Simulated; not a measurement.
Records of electronic-structure calculations.

```
Simulated STM of CO2 on 2H-MoS2, top site
1.0
     9.54000    0.00000    0.00000
    -4.77000    8.26188    0.00000
     0.00000    0.00000   23.36260
S Mo C O
18 9 1 2
Direct
  0.11111 0.22222 0.36383
  0.11115 0.55577 0.36393
  0.11117 0.88877 0.36393
  0.44456 0.22213 0.36388
  0.44461 0.55577 0.36393
  0.44445 0.88890 0.36400
  0.77757 0.22213 0.36388
  0.77781 0.55563 0.36401
  0.77760 0.88877 0.36393
  0.11117 0.22233 0.49669
  0.11103 0.55534 0.49728
  0.11110 0.88902 0.49728
  0.44446 0.22232 0.49727
  0.44432 0.55534 0.49728
  0.44446 0.88893 0.49727
  0.77786 0.22232 0.49727
  0.77774 0.55548 0.49729
  0.77792 0.88902 0.49728
  0.99988 0.99977 0.43048
  0.99979 0.33342 0.43046
  0.00004 0.66670 0.43065
  0.33335 0.00009 0.43062
  0.33364 0.33342 0.43046
  0.33331 0.66661 0.43062
  0.66674 0.00009 0.43062
  0.66663 0.33326 0.43059
  0.66666 0.66670 0.43065
  0.11152 0.22304 0.63523
  0.23423 0.22303 0.63538
  0.98880 0.22303 0.63538
# method: plane-wave DFT, PBE-D4, built-in PAW; Tersoff-Hamann images (and 1 further level or step)
# program: unnamed code
# settings of one run: cutoff 420 eV, 6×6×1 k-mesh, Fermi-Dirac occupations, smearing width 0.05 eV, surface CO2 on 2H-MoS2, top site, biases (-1.2, -2, -2.8, 1.2, 2, 2.8) V, heights (3.5) Å
# cost: 4 runs, 20 min in all on 4 threads of Arm Neoverse V2, shared host (the runs of this entry)
# notes: This run has no spin polarisation, although Mo can carry a moment. The program’s warnings: xc potential rough in thin density. The in-plane cell was held at the value typed in, not relaxed. Spin-orbit coupling is left out, which matters for the bands of elements this heavy.
# filled states, sample bias -1.2 V, setpoint the mean density at 3.5 Å: corrugation 1.3 Å, highest over C
# filled states, sample bias -2 V, setpoint the mean density at 3.5 Å: corrugation 1.5 Å, highest over C
# filled states, sample bias -2.8 V, setpoint the mean density at 3.5 Å: corrugation 1.6 Å, highest over C
# empty states, sample bias +1.2 V, setpoint the mean density at 3.5 Å: corrugation 1.6 Å, highest over C
# empty states, sample bias +2 V, setpoint the mean density at 3.5 Å: corrugation 1.5 Å, highest over C
# empty states, sample bias +2.8 V, setpoint the mean density at 3.5 Å: corrugation 1.6 Å, highest over C
```

[Logs are printed without paths, hosts, clocks, repeated set-up lines and the standing remarks that a program may print on its own settings, such as how far it seeks lower states.]

[Hosts, paths, dates, database ids (printed as entryN), source tags and the programs' standing remarks are cut or masked in the printed files.]
